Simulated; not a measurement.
# One crystal, many levels of theory: HfS2/HfS2 (1T bilayer), part 2 of 2

What gap does each level of theory give for HfS2/HfS2 (1T bilayer), and in what time?

Density functionals, hybrids and G0W0, plane waves, PAW. Known limits of the many-body steps: finite bands, screening cutoff and k mesh; no spin-orbit coupling in G0W0.

So far. Step 2 (PBEsol on the 6×6×1 mesh): Over mesh and path the gap is 0.867 eV, from k = Γ to k = (0.500, 0.000, 0.000). The least direct gap found is 1.738 eV, at k = (0.250, 0.000, 0.000). The program's warnings for this run: xc potential rough in thin density. Step 3 (PBEsol+SOC on the 6×6×1 mesh): Over mesh and listed points the gap is 0.804 eV, from k = Γ to k = (0.500, 0.000, 0.000). The least direct gap found is 1.739 eV, at k = (0.250, 0.000, 0.000).

**4. HSE06 on the 6×6×1 mesh**

HSE06 mixes in a quarter of exact exchange at short range.

This step: DFT, HSE06, plane waves, PAW; PAW set soft_1.

File input.yaml:

```yaml
crystal:
  lattice:
    - [3.5688678233, 0.0, 0.0]
    - [-1.7844339116, 3.0907301977, 0.0]
    - [0.0, 0.0, 41.2]
  atoms:
    - { symbol: Hf, position: [0.0, 0.0, 0.4258347697] }
    - { symbol: S, position: [0.3333333333, 0.6666666667, 0.4609932661] }
    - { symbol: S, position: [0.6666666667, 0.3333333333, 0.3905343352] }
    - { symbol: Hf, position: [0.6666666667, 0.3333333333, 0.5741652303] }
    - { symbol: S, position: [0.0, 0.0, 0.6094656648] }
    - { symbol: S, position: [0.3333333333, 0.6666666667, 0.5390067339] }
  periodic: [true, true, false]
kpoints:
  mp_grid: { grid: [6, 6, 1] }
  band_path:
    path:
      - [0.0, 0.0, 0.0]
      - [0.5, 0.0, 0.0]
      - [0.3333333333, 0.3333333333, 0.0]
      - [0.25, 0.0, 0.0]
    npoints: 1
hamiltonian:
  xc: hse06
  pseudopotentials: { kind: paw, paw: { folder: soft_1 } }
scf:
  occupations: { method: fixed }
  n_extra_bands: 6
output:
  eigenvalues: true
  write_density: true
  write_potential: true
  elf: true
  volumetric_format: npy
```

Command:

```
$ dft run input.yaml --threads 8 --pin off --max-ram 17510MiB --backend cpu --events-out ev --progress --plain --runs-dir out
```

Numbers of over 12 decimals in the logs are rounded to 6 here.

Log:

```text
[...]
davidson cushion auto → on  (no smearing: the cushion is to keep the highest requested band from converging to the state above it; pin scf.eigensolver.cushion to override)
Crystal: 6 atoms, lattice volume = 454.453 Å³
Basis set: ecut = 420 eV, 8759 PW (Γ)
Bands: 44, of which v1, the nominal top of the filled ones, is band 38 counted from 1 (37 counted from 0)
Symmetry: 12 space group operations
[...]
k-points: 7 of 36
[...]
k-point 0: bands = [... 34 lower, -6.9679, -6.9679, -6.8688, -6.8688, -3.9255, -3.9255, -3.9217, -3.9217, ... 2 higher]
  k-point 1: bands = [... 34 lower, -7.9446, -7.6073, -7.5201, -7.1166, -4.1606, -4.0883, -3.0616, -3.0327, ... 2 higher]
  k-point 2: bands = [... 34 lower, -8.3060, -8.1557, -8.0674, -7.6799, -4.8436, -4.6442, -1.9768, -1.9336, ... 2 higher]
  k-point 6: bands = [... 34 lower, -9.1450, -9.0734, -9.0734, -8.5037, -3.0365, -3.0365, -2.3792, -2.1957, ... 2 higher]
  the weakly bound empty levels are not read free of the cell's end (exact_exchange)
[key lines of the parts left out:]
Free energy (F): -35065.198393 eV
Fermi energy:    -6.868790 eV
```

It took 95 s on 8 threads of Arm Neoverse V1, shared host; peak memory 7.3 GiB; 11 min of CPU time.

Numbers from this step:

```
gap                             : 1.777 eV
valence top at                  : Γ
conduction bottom at            : M
least direct gap                : 2.723 eV
ionisation potential (top face) : 6.869 eV
electron affinity (top face)    : 5.091 eV
exact-exchange fraction         : 0.25
```

Over mesh and listed points the gap is 1.777 eV, from k = Γ to k = (0.500, 0.000, 0.000). The least direct gap found is 2.723 eV, at k = (0.250, 0.000, 0.000). HSE06 against PBEsol: 1.777 − 0.867 = +0.910 eV, with the same mesh, files and cutoff, and both edges at the same k points. The program's warnings for this run: xc potential rough in thin density.

**5. G0W0@PBEsol, 6×6×1 mesh, 670 empty bands, screening to 75 eV, PAW set soft_1 files**

G0W0 replaces the xc potential by a self-energy built once from the orbitals of the start. Levels are corrected in the window of bands that the input names, at points of the mesh.

This step: G0W0 on PBEsol, plane waves, PAW; PAW set soft_1.

File input.yaml:

```yaml
crystal:
  lattice:
    - [3.5688678233, 0.0, 0.0]
    - [-1.7844339116, 3.0907301977, 0.0]
    - [0.0, 0.0, 41.2]
  atoms:
    - { symbol: Hf, position: [0.0, 0.0, 0.4258347697] }
    - { symbol: S, position: [0.3333333333, 0.6666666667, 0.4609932661] }
    - { symbol: S, position: [0.6666666667, 0.3333333333, 0.3905343352] }
    - { symbol: Hf, position: [0.6666666667, 0.3333333333, 0.5741652303] }
    - { symbol: S, position: [0.0, 0.0, 0.6094656648] }
    - { symbol: S, position: [0.3333333333, 0.6666666667, 0.5390067339] }
  periodic: [true, true, false]
kpoints:
  mp_grid: { grid: [6, 6, 1] }
hamiltonian:
  xc: pbesol
  pseudopotentials: { kind: paw, paw: { folder: soft_1 }, xc_functional: pbe }
scf:
  occupations: { method: fixed }
  convergence: { dr2_threshold: 1.0e-10 }
gw:
  n_empty_bands: 670
  ecut_chi: 75.0
  qp_bands: [v2, c2]
  qp_kpoints: band_edges
  screening: { model: contour_deformation }
```

Log:

```text
[...]
Crystal: 6 atoms, lattice volume = 454.453 Å³
Basis set: ecut = 420 eV, 8759 PW (Γ)
Bands: 46, of which v1, the nominal top of the filled ones, is band 38 counted from 1 (37 counted from 0)
Symmetry: 12 space group operations
[...]
k-points: 7 of 36
[...]
1    40     -4.4440   -10.5919    -4.2744   -15.5580  0.7352    -3.7351    -3.7522  root
[...]
4    37     -7.2196   -18.2430     2.3589   -15.4064  0.7097    -7.7062    -7.6972  root
     4    38     -6.6529   -18.3220     2.0585   -15.8443  0.7199    -7.0777    -7.0720  root
     4    39     -4.0819   -10.4857    -4.5157   -15.6903  0.7280    -3.3751    -3.3929  root
     4    40     -3.9083   -10.5981    -4.5744   -15.8684  0.7245    -3.1929    -3.2125  root
[key lines of the parts left out:]
SCF converged after 14 iterations
Free energy (F): -34746.569323 eV
Fermi energy:    -6.220928 eV
```

The job ended after 5.7 min (8 threads; peak memory 9 GiB).

This step gave:

```yaml
bands_summed: 708
plane_waves_in_the_screening_matrix: 713
g0w0_gap_over_the_corrected_points: 1.876 eV
k_of_the_valence_top: 0, 0, 0
k_of_the_conduction_bottom: 0, -0.5, 0
starting_gap_on_the_mesh: 0.8666 eV
z_at_the_valence_top: 0.7307
z_at_the_conduction_bottom: 0.7421
least_direct_g0w0_gap_over_the_corrected_points: 2.896 eV
```

Over 5 of 7 irreducible mesh points the G0W0 gap is 1.876 eV, from k = Γ to k = (0.000, -0.500, 0.000). The PBEsol gap of this run on the mesh is 0.867 eV. The two states that bound the G0W0 gap lie that far apart at the start, so the correction of the gap is 1.876 − 0.867 = +1.009 eV.

**6. All levels together**

Each gap is the least one over the points named; times are wall times on shared hosts, not benchmarks. A G0W0 time includes the run's own self-consistent start. Runs with listed points see these and the mesh alone, so an edge that moves elsewhere is missed. Rows marked * are further runs, not shown as steps, whose inputs differ from the G0W0 step on the same start in the columns given; solver thresholds can differ too. Symmetry makes (0.500, 0.000, 0.000) and (0.000, -0.500, 0.000) one point.

| level | mesh | files, cutoff | bands summed, screening | points | gap (eV) | valence top | conduction bottom | least direct gap (eV) | time |
| --- | --- | --- | --- | --- | --- | --- | --- | --- | --- |
| PBEsol | 6×6×1 | soft_1 PAW, 420 eV | - | mesh and path | 0.867 | Γ | (0.500, 0.000, 0.000) | 1.738 | 5 s |
| PBEsol+SOC | 6×6×1 | soft_1 PAW, 420 eV | - | mesh and listed points | 0.804 | Γ | (0.500, 0.000, 0.000) | 1.739 | 26 s |
| HSE06 | 6×6×1 | soft_1 PAW, 420 eV | - | mesh and listed points | 1.777 | Γ | (0.500, 0.000, 0.000) | 2.723 | 95 s |
| G0W0@PBEsol* | 6×6×1 | soft_1 PAW, 420 eV | 308, 41 eV | 5 of 7 irreducible mesh points | 1.795 | Γ | (0.000, -0.500, 0.000) | 2.855 | 70 s |
| G0W0@PBEsol | 6×6×1 | soft_1 PAW, 420 eV | 708, 75 eV | 5 of 7 irreducible mesh points | 1.876 | Γ | (0.000, -0.500, 0.000) | 2.896 | 5.7 min |

**7. Outcome**

| Quantity | Value |
| --- | --- |
| PBEsol, over mesh and path | 0.867 eV |
| PBEsol+SOC, over mesh and listed points | 0.804 eV |
| HSE06, over mesh and listed points | 1.777 eV |
| G0W0@PBEsol (708 bands, 6×6×1), over 5 of 7 irreducible mesh points | 1.876 eV |
| known limits | finite bands, screening cutoff and k mesh; no spin-orbit coupling in G0W0 |

The rows run from 0.804 eV (PBEsol+SOC) to 1.876 eV (G0W0@PBEsol (708 bands, 6×6×1)). They differ in bands and screening cutoff of G0W0 and the points over which the gap was sought as well as in level, so only pairs that share these are like for like. PBEsol+SOC against PBEsol: 0.804 − 0.867 = −0.063 eV, with the same mesh, set of files (read in its fully relativistic form for the spin-orbit run) and cutoff, and both edges at the same k points. The spin-orbit run sees mesh and listed points alone, so its gap is an upper bound: the coupling can move an edge off these points, and the change over the zone, its sign included where it is small, is not known. HSE06 against PBEsol: 1.777 − 0.867 = +0.910 eV, with the same mesh, files and cutoff, and both edges at the same k points. G0W0@PBEsol (708 bands, 6×6×1) moves the gap of its own start on the mesh by 1.876 − 0.867 = +1.009 eV, between the same two levels. Both edges that PBEsol shows over mesh and path lie at k points where levels were corrected. Levels at other points were not corrected, so a lower G0W0 gap elsewhere in the zone is not ruled out. What spin-orbit coupling does to the G0W0 levels was not computed, so no sum with the G0W0 gap is formed. For G0W0@PBEsol: from 308 bands and 41 eV to 708 bands and 75 eV the gap moves by 1.876 − 1.795 = +0.081 eV; bands and screening cutoff rise together, so their parts are not told apart. Two runs can't test a law of convergence, so the limit is not known. The G0W0 runs are scalar-relativistic. No pair of G0W0 runs that differ in the mesh alone is shown (6×6×1 is a supercell whose nearest images lie 21 Å apart), so the error from the mesh is not known here. G0W0 is shown with one set of atomic data (soft_1 PAW), so the error from the files is not known here.

[Paths, hosts, dates, memory and timing lines, banners, echoed tables and standing remarks are left out of the program output.]

[Logs are printed without paths, hosts, clocks, repeated set-up lines and the standing remarks that a program may print on its own settings, such as how far it seeks lower states.]

[Runs of the session that timed out or met a known fault of the program may be left out.]

[Cells called generated may have been cut or substituted from an entry of the Crystallography Open Database or the Materials Project.]

[Hosts, paths, dates, database ids (printed as entryN), source tags and the programs' standing remarks are cut or masked in the printed files.]
